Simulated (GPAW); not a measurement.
# Local fields in the sheet polarisability of WS2 (2H monolayer)

Wanted: the sheet polarisability of WS2 (2H monolayer), with cost.

Program: GPAW 26.7.0. Level of theory: LDA and many-body steps on it, plane waves. Results are calculated unless marked as measured.

### 1. Set-up

The cell holds 3 atoms: 1 W and 2 S. Cell: a = 3.122 Å, b = 3.122 Å, c = 14.500 Å, α = 90.0°, β = 90.0°, γ = 120.0°. Vacuum lies along c.

Coordinates:

```
W S
1.0
     3.12241    0.00000    0.00000
    -1.56120    2.70408    0.00000
     0.00000    0.00000   14.50000
W S
1 2
Cartesian
  0.0000 1.8027 7.2500
  1.5612 0.9014 8.8094
  1.5612 0.9014 5.6906
```

The structure was relaxed with LDA. The runs that relaxed it are not among those shown. Spin-orbit coupling is left out unless a step names it.

### 2. Empty states on the mesh, 18×18×1 mesh, 162 bands

This step: GPAW 26.7.0; DFT, LDA, plane waves, PAW.

The sums over transitions need many empty states on a uniform mesh; this step solves for them.

The input, run.py:

```python
import json
import numpy as np
from gpaw.mpi import world
from gpaw import GPAW

calc = GPAW('gs.gpw').fixed_density(kpts={'size': (18, 18, 1), 'gamma': True},
    nbands=189,
    convergence={'bands': 162},
    txt='nscf.txt')
calc.write('full.gpw', mode='all')
res = {}
kpts = calc.get_ibz_k_points()
res['kpts'] = kpts
res['eigenvalues'] = [calc.get_eigenvalues(kpt=k) for k in range(len(kpts))]
res['n_electrons'] = calc.get_number_of_electrons()

if world.rank == 0:
    with open('result.json', 'w') as f:
        json.dump(res, f, default=lambda x: x.tolist())
```

On the command line:

```console
$ mpirun -n 4 gpaw python run.py
```

Numbers of over 12 decimals in the logs are rounded to 6 here.

The program printed:

```text
Diagonalizing LCAO Hamiltonian
Converting LCAO to pw mode
convergence criteria:
- Maximum integral of absolute [eigenst]ate change: 4e-08 eV^2 / valence electron
maximum number of iterations: 100

SCF iterations
|iter     |     time |      energy | eigst |  dens |
|iter:   1|  |             | +4.22 |       |
|iter:   2|  |             | +3.01 |       |
|iter:   3|  |             | +1.88 |       |
[...]
|iter:  12|  |             | -6.29 |       |
|iter:  13|  |             | -6.92 |       |
|iter:  14|  |             | -7.48c|       |
SCF steps: 14
  __  _  _
 | _ |_)|_||  |
 |__||  | ||/\| - 26.7.0

Input parameters:
  mode=PW(ecut=450.000000),
  convergence={'bands': 162},
  gpts=array([16, 16, 72]),
  kpts=MonkhorstPack(size=(18, 18, 1), gamma=True),
  maxiter=100,
  nbands=189,
  occupations=Occupations(name='fermi-dirac', width=0.001, fixmagmom=False),
  parallel={},
  xc=XC(name='LDA')
# Writing to full.gpw (mode='all')
  [... matrices ...]

timing:  # [seconds]
  Total: 0.110  # ━━━━━━━━━━━━━━━━━━━━━━━━━━━━━━━━━━━━━━━━━━━━━━━━━━━━━━━━━━━
```

Elapsed: 2.4 min, on 4 MPI ranks of Arm Neoverse V1, shared host; peak memory 1.1 GiB.

Numbers from this step:

| Quantity | Value |
| --- | --- |
| gap | 1.996 eV |
| k of the valence top | 0.3333, 0.3333, 0 |
| k of the conduction bottom | 0.3333, 0.3333, 0 |
| least direct gap | 1.996 eV |
| k points computed | 37 |
| lowest point of the top converged band, above the valence top | 62.1314 eV |

On this mesh the gap is 1.996 eV.

### 3. RPA response

The response function is computed on a frequency grid, with local fields up to the given cutoff.

This step: linear response, RPA, on LDA, plane waves, PAW.

The input, run.py:

```python
import json
import numpy as np
from gpaw.mpi import world
from gpaw.response.df import DielectricFunction

df = DielectricFunction('full.gpw',
    ecut=50,
    nbands=162,
    eta=0.2,
    frequencies={'type': 'nonlinear', 'domega0': 0.05, 'omega2': 10.0},
    intraband=False,
    truncation='2D',
    txt='df.txt')
res = {'optical': {}, 'eels': []}
for d in 'x':
    y0, y = df.get_polarizability(direction=d, xc='RPA', filename=None)
    res['optical'][d] = [y0.real, y0.imag, y.real, y.imag]
res['w'] = df.get_frequencies()
for q_c in [[0.0555555556, 0, 0], [0.2222222222, 0, 0], [0.5, 0, 0], [0.7777777778, 0, 0], [1.2222222222, 0, 0]]:
    res['eels'].append(df.get_eels_spectrum(q_c=q_c, xc='RPA', filename=None))

if world.rank == 0:
    with open('result.json', 'w') as f:
        json.dump(res, f, default=lambda x: x.tolist())
```

On the command line:

```console
$ mpirun -n 4 gpaw python run.py
```

The program printed:

```text
Using integrator: PointIntegrator
NonLinearFrequencyDescriptor(from 0.000 to 142.759 eV, 414 points)
Nonperiodic BCs:  [False False  True]
Using integrator: PointIntegrator
NonLinearFrequencyDescriptor(from 0.000 to 142.759 eV, 414 points)
Nonperiodic BCs:  [False False  True]

Calculating chi0 body with:
    Ground state adapter containing:
    Number of spins: 1
    Number of kpoints: 324
    Number of irreducible kpoints: 37
    Number of completely occupied states: 13
    Number of partially occupied states: 13
    Occupied states memory: 3.65625 M / cpu

    Linear response parametrization:
    q_c: [0.0, 0.0, 0.0]
    Number of frequency points: 414
    Planewave cutoff: 50.0
    Number of bands: 162
    Number of planewaves: 95
    Broadening (eta): 0.2
    comm.size: 4
    kncomm.size: 4
    blockcomm.size: 1

    Memory estimate of potentially large arrays:
        chi0_wGG: 57.012177 M / cpu
Integrating chi0 body.

Symmetries of q_c:
    Direct symmetries (Uq -> q): 12
    Indirect symmetries (TUq -> q): 12
In total 24 allowed symmetries.

  [... matrices ...]
37 groups of equivalent kpoints. 88.580247% reduction.

Integral kind: spectral function

Calculating chi0 optical extensions with:
    Ground state adapter containing:
    Number of spins: 1
    Number of kpoints: 324
    Number of irreducible kpoints: 37
    Number of completely occupied states: 13
    Number of partially occupied states: 13
    Occupied states memory: 3.65625 M / cpu

    Linear response parametrization:
    Number of frequency points: 414
    Planewave cutoff: 50.0
    Number of bands: 162
    Number of planewaves: 95
    Broadening (eta): 0.2
Integrating chi0 head and wings.

Symmetries of q_c:
    Direct symmetries (Uq -> q): 12
    Indirect symmetries (TUq -> q): 12
In total 24 allowed symmetries.

  [... matrices ...]
37 groups of equivalent kpoints. 88.580247% reduction.

Integral kind: spectral function wings

Calculating chi0 body with:
    Ground state adapter containing:
    Number of spins: 1
    Number of kpoints: 324
    Number of irreducible kpoints: 37
    Number of completely occupied states: 13
    Number of partially occupied states: 13
    Occupied states memory: 3.65625 M / cpu

    Linear response parametrization:
    q_c: [0.0555555556, 0.0, 0.0]
    Number of frequency points: 414
    Planewave cutoff: 50.0
    Number of bands: 162
    Number of planewaves: 95
    Broadening (eta): 0.2
    comm.size: 4
    kncomm.size: 4
    blockcomm.size: 1

    Memory estimate of potentially large arrays:
        chi0_wGG: 57.012177 M / cpu
Integrating chi0 body.

Symmetries of q_c:
    Direct symmetries (Uq -> q): 4
    Indirect symmetries (TUq -> q): 0
In total 4 allowed symmetries.

  [... matrices ...]
171 groups of equivalent kpoints. 47.222222% reduction.

Integral kind: spectral function

[... 4 further calls ...]
```

The job ended after 1.7 min (4 MPI ranks; peak memory 1.8 GiB; 7 min of CPU time).

Numbers from this step:

* static polarisability of the sheet (Å): 5.518
* the same without local fields: 5.862

The static value is 5.52.

The Im polarisability of the sheet has structure finer than the step of the table below, so its rows give means over 1 eV, whole bins alone (the curve runs from 0 to 39.8 eV). Peaks (eV: height): xx, no local fields 3.2: 8.83, 4.2: 7.57; xx, local fields 3.2: 8.37, 4.2: 7.69.

RPA, broadening 0.2 eV. The Im polarisability of the sheet by photon energy; means over each step:

| photon energy (eV) | xx, no local fields (Å) | xx, local fields (Å) |
| --- | --- | --- |
| 1 | 0.232 | 0.208 |
| 2 | 1.81 | 1.55 |
| 3 | 7.11 | 6.50 |
| 4 | 6.62 | 6.97 |
| 5 | 5.94 | 5.66 |
| 6 | 4.58 | 4.17 |
| 7 | 3.93 | 3.70 |
| 8 | 2.48 | 2.37 |
| 9 | 2.13 | 2.00 |
| 10 | 2.11 | 1.82 |
| 11 | 2.12 | 1.75 |
| 12 | 1.73 | 1.51 |
| 13 | 1.27 | 1.10 |
| 14 | 1.05 | 0.920 |
| 15 | 0.785 | 0.737 |
| 16 | 0.657 | 0.620 |
| 17 | 0.448 | 0.460 |
| 18 | 0.338 | 0.414 |
| 19 | 0.235 | 0.415 |
| 20 | 0.161 | 0.295 |
| 21 | 0.129 | 0.247 |
| 22 | 0.102 | 0.201 |
| 23 | 0.0864 | 0.175 |
| 24 | 0.0792 | 0.159 |
| 25 | 0.0642 | 0.115 |
| 26 | 0.0578 | 0.0879 |
| 27 | 0.0490 | 0.0717 |
| 28 | 0.0444 | 0.0637 |
| 29 | 0.0398 | 0.0505 |
| 30 | 0.0354 | 0.0378 |
| 31 | 0.0332 | 0.0338 |
| 32 | 0.0328 | 0.0321 |
| 33 | 0.0370 | 0.0300 |
| 34 | 0.0370 | 0.0255 |
| 35 | 0.0354 | 0.0231 |
| 36 | 0.0322 | 0.0203 |
| 37 | 0.0313 | 0.0178 |
| 38 | 0.0346 | 0.0158 |
| 39 | 0.0465 | 0.0175 |

### 4. RPA response, local-field cutoff (18×18×1 mesh, 162 bands, screening to 15 eV, broadening 0.2 eV)

Edit run.py of step 3 so:

```diff
@@ -6,3 +6,3 @@
 df = DielectricFunction('full.gpw',
-    ecut=50,
+    ecut=15,
     nbands=162,
@@ -18,3 +18,3 @@
 res['w'] = df.get_frequencies()
-for q_c in [[0.0555555556, 0, 0], [0.2222222222, 0, 0], [0.5, 0, 0], [0.7777777778, 0, 0], [1.2222222222, 0, 0]]:
+for q_c in [[0.5, 0, 0]]:
     res['eels'].append(df.get_eels_spectrum(q_c=q_c, xc='RPA', filename=None))
```

On the command line:

```console
$ mpirun -n 4 gpaw python run.py
```

The program printed:

```text
Using integrator: PointIntegrator
NonLinearFrequencyDescriptor(from 0.000 to 142.759 eV, 414 points)
Nonperiodic BCs:  [False False  True]
Using integrator: PointIntegrator
NonLinearFrequencyDescriptor(from 0.000 to 142.759 eV, 414 points)
Nonperiodic BCs:  [False False  True]

Calculating chi0 body with:
    Ground state adapter containing:
    Number of spins: 1
    Number of kpoints: 324
    Number of irreducible kpoints: 37
    Number of completely occupied states: 13
    Number of partially occupied states: 13
    Occupied states memory: 3.65625 M / cpu

    Linear response parametrization:
    q_c: [0.0, 0.0, 0.0]
    Number of frequency points: 414
    Planewave cutoff: 15.0
    Number of bands: 162
    Number of planewaves: 9
    Broadening (eta): 0.2
    comm.size: 4
    kncomm.size: 4
    blockcomm.size: 1

    Memory estimate of potentially large arrays:
        chi0_wGG: 0.511688 M / cpu
Integrating chi0 body.

Symmetries of q_c:
    Direct symmetries (Uq -> q): 12
    Indirect symmetries (TUq -> q): 12
In total 24 allowed symmetries.

  [... matrices ...]
37 groups of equivalent kpoints. 88.580247% reduction.

Integral kind: spectral function

Calculating chi0 optical extensions with:
    Ground state adapter containing:
    Number of spins: 1
    Number of kpoints: 324
    Number of irreducible kpoints: 37
    Number of completely occupied states: 13
    Number of partially occupied states: 13
    Occupied states memory: 3.65625 M / cpu

    Linear response parametrization:
    Number of frequency points: 414
    Planewave cutoff: 15.0
    Number of bands: 162
    Number of planewaves: 9
    Broadening (eta): 0.2
Integrating chi0 head and wings.

Symmetries of q_c:
    Direct symmetries (Uq -> q): 12
    Indirect symmetries (TUq -> q): 12
In total 24 allowed symmetries.

  [... matrices ...]
37 groups of equivalent kpoints. 88.580247% reduction.

Integral kind: spectral function wings

Calculating chi0 body with:
    Ground state adapter containing:
    Number of spins: 1
    Number of kpoints: 324
    Number of irreducible kpoints: 37
    Number of completely occupied states: 13
    Number of partially occupied states: 13
    Occupied states memory: 3.65625 M / cpu

    Linear response parametrization:
    q_c: [0.5, 0.0, 0.0]
    Number of frequency points: 414
    Planewave cutoff: 15.0
    Number of bands: 162
    Number of planewaves: 14
    Broadening (eta): 0.2
    comm.size: 4
    kncomm.size: 4
    blockcomm.size: 1

    Memory estimate of potentially large arrays:
        chi0_wGG: 1.238159 M / cpu
Integrating chi0 body.

Symmetries of q_c:
    Direct symmetries (Uq -> q): 4
    Indirect symmetries (TUq -> q): 4
In total 8 allowed symmetries.

  [... matrices ...]
91 groups of equivalent kpoints. 71.913580% reduction.

Integral kind: spectral function
```

The job ended after 23 s (4 MPI ranks; peak memory 1.2 GiB).

This step gave:

```
static polarisability of the sheet (Å) : 5.862
the same without local fields          : 5.862
```

The static value is 5.86.

### 5. RPA response, fewer bands (18×18×1 mesh, 15 bands, screening to 50 eV, broadening 0.2 eV)

Edit run.py of step 4 so:

```diff
@@ -6,4 +6,4 @@
 df = DielectricFunction('full.gpw',
-    ecut=15,
-    nbands=162,
+    ecut=50,
+    nbands=15,
     eta=0.2,
@@ -18,3 +18,3 @@
 res['w'] = df.get_frequencies()
-for q_c in [[0.5, 0, 0]]:
+for q_c in []:
     res['eels'].append(df.get_eels_spectrum(q_c=q_c, xc='RPA', filename=None))
```

On the command line:

```console
$ mpirun -n 4 gpaw python run.py
```

The program printed:

```text
Using integrator: PointIntegrator
NonLinearFrequencyDescriptor(from 0.000 to 78.252 eV, 370 points)
Nonperiodic BCs:  [False False  True]
Using integrator: PointIntegrator
NonLinearFrequencyDescriptor(from 0.000 to 78.252 eV, 370 points)
Nonperiodic BCs:  [False False  True]

Calculating chi0 body with:
    Ground state adapter containing:
    Number of spins: 1
    Number of kpoints: 324
    Number of irreducible kpoints: 37
    Number of completely occupied states: 13
    Number of partially occupied states: 13
    Occupied states memory: 3.65625 M / cpu

    Linear response parametrization:
    q_c: [0.0, 0.0, 0.0]
    Number of frequency points: 370
    Planewave cutoff: 50.0
    Number of bands: 15
    Number of planewaves: 95
    Broadening (eta): 0.2
    comm.size: 4
    kncomm.size: 4
    blockcomm.size: 1

    Memory estimate of potentially large arrays:
        chi0_wGG: 50.952911 M / cpu
Integrating chi0 body.

Symmetries of q_c:
    Direct symmetries (Uq -> q): 12
    Indirect symmetries (TUq -> q): 12
In total 24 allowed symmetries.

  [... matrices ...]
37 groups of equivalent kpoints. 88.580247% reduction.

Integral kind: spectral function

Calculating chi0 optical extensions with:
    Ground state adapter containing:
    Number of spins: 1
    Number of kpoints: 324
    Number of irreducible kpoints: 37
    Number of completely occupied states: 13
    Number of partially occupied states: 13
    Occupied states memory: 3.65625 M / cpu

    Linear response parametrization:
    Number of frequency points: 370
    Planewave cutoff: 50.0
    Number of bands: 15
    Number of planewaves: 95
    Broadening (eta): 0.2
Integrating chi0 head and wings.

Symmetries of q_c:
    Direct symmetries (Uq -> q): 12
    Indirect symmetries (TUq -> q): 12
In total 24 allowed symmetries.

  [... matrices ...]
37 groups of equivalent kpoints. 88.580247% reduction.

Integral kind: spectral function wings
```

Elapsed: 5 s, on 4 MPI ranks; peak memory 1.3 GiB; 20 s of CPU time.

This step gave:

| Quantity | Value |
| --- | --- |
| static polarisability of the sheet (Å) | 3.499 |
| the same without local fields | 3.675 |

### 6. RPA response, scissors (18×18×1 mesh, 162 bands, screening to 50 eV, broadening 0.2 eV)

Edit run.py of step 5 so:

```diff
@@ -7,3 +7,3 @@
     ecut=50,
-    nbands=15,
+    nbands=162,
     eta=0.2,
@@ -12,2 +12,3 @@
     truncation='2D',
+    eshift=1.0,
     txt='df.txt')
```

On the command line:

```console
$ mpirun -n 4 gpaw python run.py
```

The program printed:

```text
Using integrator: PointIntegrator
NonLinearFrequencyDescriptor(from 0.000 to 142.759 eV, 414 points)
Nonperiodic BCs:  [False False  True]
Using integrator: PointIntegrator
NonLinearFrequencyDescriptor(from 0.000 to 142.759 eV, 414 points)
Nonperiodic BCs:  [False False  True]

Calculating chi0 body with:
    Ground state adapter containing:
    Number of spins: 1
    Number of kpoints: 324
    Number of irreducible kpoints: 37
    Number of completely occupied states: 13
    Number of partially occupied states: 13
    Occupied states memory: 3.65625 M / cpu

[...]
Number of spins: 1
    Number of kpoints: 324
    Number of irreducible kpoints: 37
    Number of completely occupied states: 13
    Number of partially occupied states: 13
    Occupied states memory: 3.65625 M / cpu

    Linear response parametrization:
    Number of frequency points: 414
    Planewave cutoff: 50.0
    Number of bands: 162
    Number of planewaves: 95
    Broadening (eta): 0.2
Integrating chi0 head and wings.

Symmetries of q_c:
    Direct symmetries (Uq -> q): 12
    Indirect symmetries (TUq -> q): 12
In total 24 allowed symmetries.

  [... matrices ...]
37 groups of equivalent kpoints. 88.580247% reduction.

Integral kind: spectral function wings
```

Wall time 15 s (4 MPI ranks); peak memory 1.7 GiB.

This step gave:

```
static polarisability of the sheet (Å) : 4.506
the same without local fields          : 4.759
```

The static value is 4.51.

The Im polarisability of the sheet has structure finer than the step of the table below, so its rows give means over 2 eV, whole bins alone (the curve runs from 0 to 39.8 eV). Peaks (eV: height): xx, no local fields 4.2: 8.84, 5.2: 7.56; xx, local fields 4.2: 8.42, 5.2: 7.70.

RPA, broadening 0.2 eV. The Im polarisability of the sheet by photon energy; means over each step:

| photon energy (eV) | xx, no local fields (Å) | xx, local fields (Å) |
| --- | --- | --- |
| 2 | 0.403 | 0.358 |
| 4 | 5.82 | 5.59 |
| 6 | 5.93 | 5.71 |
| 8 | 3.75 | 3.52 |
| 10 | 2.13 | 1.99 |
| 12 | 2.07 | 1.74 |
| 14 | 1.31 | 1.15 |
| 16 | 0.808 | 0.746 |
| 18 | 0.472 | 0.487 |
| 20 | 0.241 | 0.400 |
| 22 | 0.130 | 0.249 |
| 24 | 0.0883 | 0.181 |
| 26 | 0.0668 | 0.122 |
| 28 | 0.0496 | 0.0740 |
| 30 | 0.0406 | 0.0525 |
| 32 | 0.0336 | 0.0350 |
| 34 | 0.0363 | 0.0302 |
| 36 | 0.0352 | 0.0233 |
| 38 | 0.0320 | 0.0182 |

### 7. RPA response, more bands than the file holds (18×18×1 mesh, 486 bands, screening to 30 eV, broadening 0.2 eV)

Edit run.py of step 6 so:

```diff
@@ -6,4 +6,4 @@
 df = DielectricFunction('full.gpw',
-    ecut=50,
-    nbands=162,
+    ecut=30,
+    nbands=486,
     eta=0.2,
@@ -12,3 +12,2 @@
     truncation='2D',
-    eshift=1.0,
     txt='df.txt')
```

On the command line:

```console
$ mpirun -n 4 gpaw python run.py
```

The program printed:

```text

--- the script ended with ---
AssertionError: (486, 189)
```

Run time: 12 s. Hardware: 4 MPI ranks; peak memory 0.6 GiB.

The run stopped with an error after 12 s.

The fault put into this input: more bands than the file holds.

### 8. The runs together

Times are wall times on 4 MPI ranks of Arm Neoverse V1, shared host, good to a factor of about two.

The polarisability of a sheet is α = (ε − 1) L / 4π, with L the height of the cell, and does not depend on L.

| run | static polarisability (Å) | without local fields | time |
| --- | --- | --- | --- |
| RPA response | 5.52 | 5.86 | 1.7 min |
| RPA response, local-field cutoff (18×18×1 mesh, 162 bands, screening to 15 eV, broadening 0.2 eV) | 5.86 | 5.86 | 23 s |
| RPA response, fewer bands (18×18×1 mesh, 15 bands, screening to 50 eV, broadening 0.2 eV) | 3.50 | 3.68 | 5 s |
| RPA response, scissors (18×18×1 mesh, 162 bands, screening to 50 eV, broadening 0.2 eV) | 4.51 | 4.76 | 15 s |

### 9. Summary of results

| Property | Result |
| --- | --- |
| RPA response | static polarisability (Å) 5.52 |
| RPA response, local-field cutoff (18×18×1 mesh, 162 bands, screening to 15 eV, broadening 0.2 eV) | static polarisability (Å) 5.86 |
| RPA response, fewer bands (18×18×1 mesh, 15 bands, screening to 50 eV, broadening 0.2 eV) | static polarisability (Å) 3.50 |
| RPA response, scissors (18×18×1 mesh, 162 bands, screening to 50 eV, broadening 0.2 eV) | static polarisability (Å) 4.51 |

In words: In the optical limit the electronic static polarisability (Å) is 5.52, against 5.86 without local fields. RPA response, local-field cutoff (18×18×1 mesh, 162 bands, screening to 15 eV, broadening 0.2 eV): static polarisability (Å) = 5.86. RPA response, fewer bands (18×18×1 mesh, 15 bands, screening to 50 eV, broadening 0.2 eV): static polarisability (Å) = 3.50. RPA response, scissors (18×18×1 mesh, 162 bands, screening to 50 eV, broadening 0.2 eV): static polarisability (Å) = 4.51. ε(0) converges slowly with a Γ-centred mesh, and this one is not shown settled. Unless a shift is named, the levels are those of the density functional, and only a kernel with a long-range part can bind an exciton.

[Paths, hosts, dates, memory and timing lines, banners, echoed tables and standing remarks are left out of the program output.]

[Logs are printed without paths, hosts, clocks, repeated set-up lines and the standing remarks that a program may print on its own settings, such as how far it seeks lower states.]

[Runs of the session that timed out or met a known fault of the program may be left out.]

[Hosts, paths, dates, database ids (printed as entryN), source tags and the programs' standing remarks are cut or masked in the printed files.]
